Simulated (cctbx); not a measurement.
# Absolute structure of TiAl3C3

Space group P6_3mc (no. 186), a = 3.3310 Å, b = 3.3310 Å, c = 16.3500 Å, α = 90.00°, β = 90.00°, γ = 120.00°.

| atom | mult. | x | y | z | Ueq (Å²) |
| --- | --- | --- | --- | --- | --- |
| Ti1 | 2 | 0 | 0 | 0.0014 | 0.0093 |
| Al1 | 2 | 1/3 | 2/3 | 0.7580 | 0.0075 |
| Al2 | 2 | 2/3 | 1/3 | 0.6322 | 0.0078 |
| Al3 | 2 | 1/3 | 2/3 | 0.3716 | 0.0152 |
| C1 | 2 | 2/3 | 1/3 | 0.0829 | 0.0108 |
| C2 | 2 | 2/3 | 1/3 | 0.4149 | 0.0117 |
| C3 | 2 | 1/3 | 2/3 | 0.2517 | 0.0179 |

This is a model crystal, built by substitution and not relaxed, with assumed displacement parameters.

Data sets are simulated with cctbx and refined with Bijvoet mates kept apart; Flack x is then fitted as the share of an inverted twin with the atoms fixed, Hooft y from the Bijvoet differences. The group is acentric but holds improper operations, so there is an absolute structure (orientation) and no hand.

Untwinned crystal. What Flack and Hooft values should come out?

```
  λ (Å)  extinction (unmodelled)  d min (Å)  top counts  error (%)     model      R1  Flack x   s.u.  Hooft y   s.u.  pairs
0.71073                        0       0.77        5000          3  as given  0.0216    -0.32   0.16   -0.341  0.196     89
0.71073                        0       0.77        5000          3  inverted  0.0261     1.36   0.19    1.451  0.236     89
1.54184                        0       0.83        5000          3  as given  0.0144    0.016  0.015    0.017  0.026     71
```

With Mo Kα, the s.u. is too large to fix the absolute structure. With Cu Kα, x is within 3 s.u. of 0, so the absolute structure is right. Inverting the model turns x into about 1 − x.

A further crystal gives:

```
  λ (Å)  extinction (unmodelled)  d min (Å)  top counts  error (%)     model      R1  Flack x   s.u.  Hooft y   s.u.  pairs
0.71073                        0        0.6       20000        1.5  as given  0.0088    0.165  0.019    0.140  0.026    177
```

**Question.** What is it?

It was simulated as an inversion twin with a fraction 0.15 of the inverted domain. Flack x is over 3 s.u. from both 0 and 1 and reads that fraction.

Wall times in the study that this comes from, which may hold more runs than are used here (cctbx, TiAl3C3), all on 1 thread of Arm Neoverse V2, shared host:

| run | runs | wall time |
| --- | --- | --- |
| simulated reflections | 3 | 0.21 s each |
| refinement | 3 | 0.37 to 0.43 s each |
| refinement (altered settings) | 1 | 0.61 s |

[Logs are printed without paths, hosts, clocks, repeated set-up lines and the standing remarks that a program may print on its own settings, such as how far it seeks lower states.]
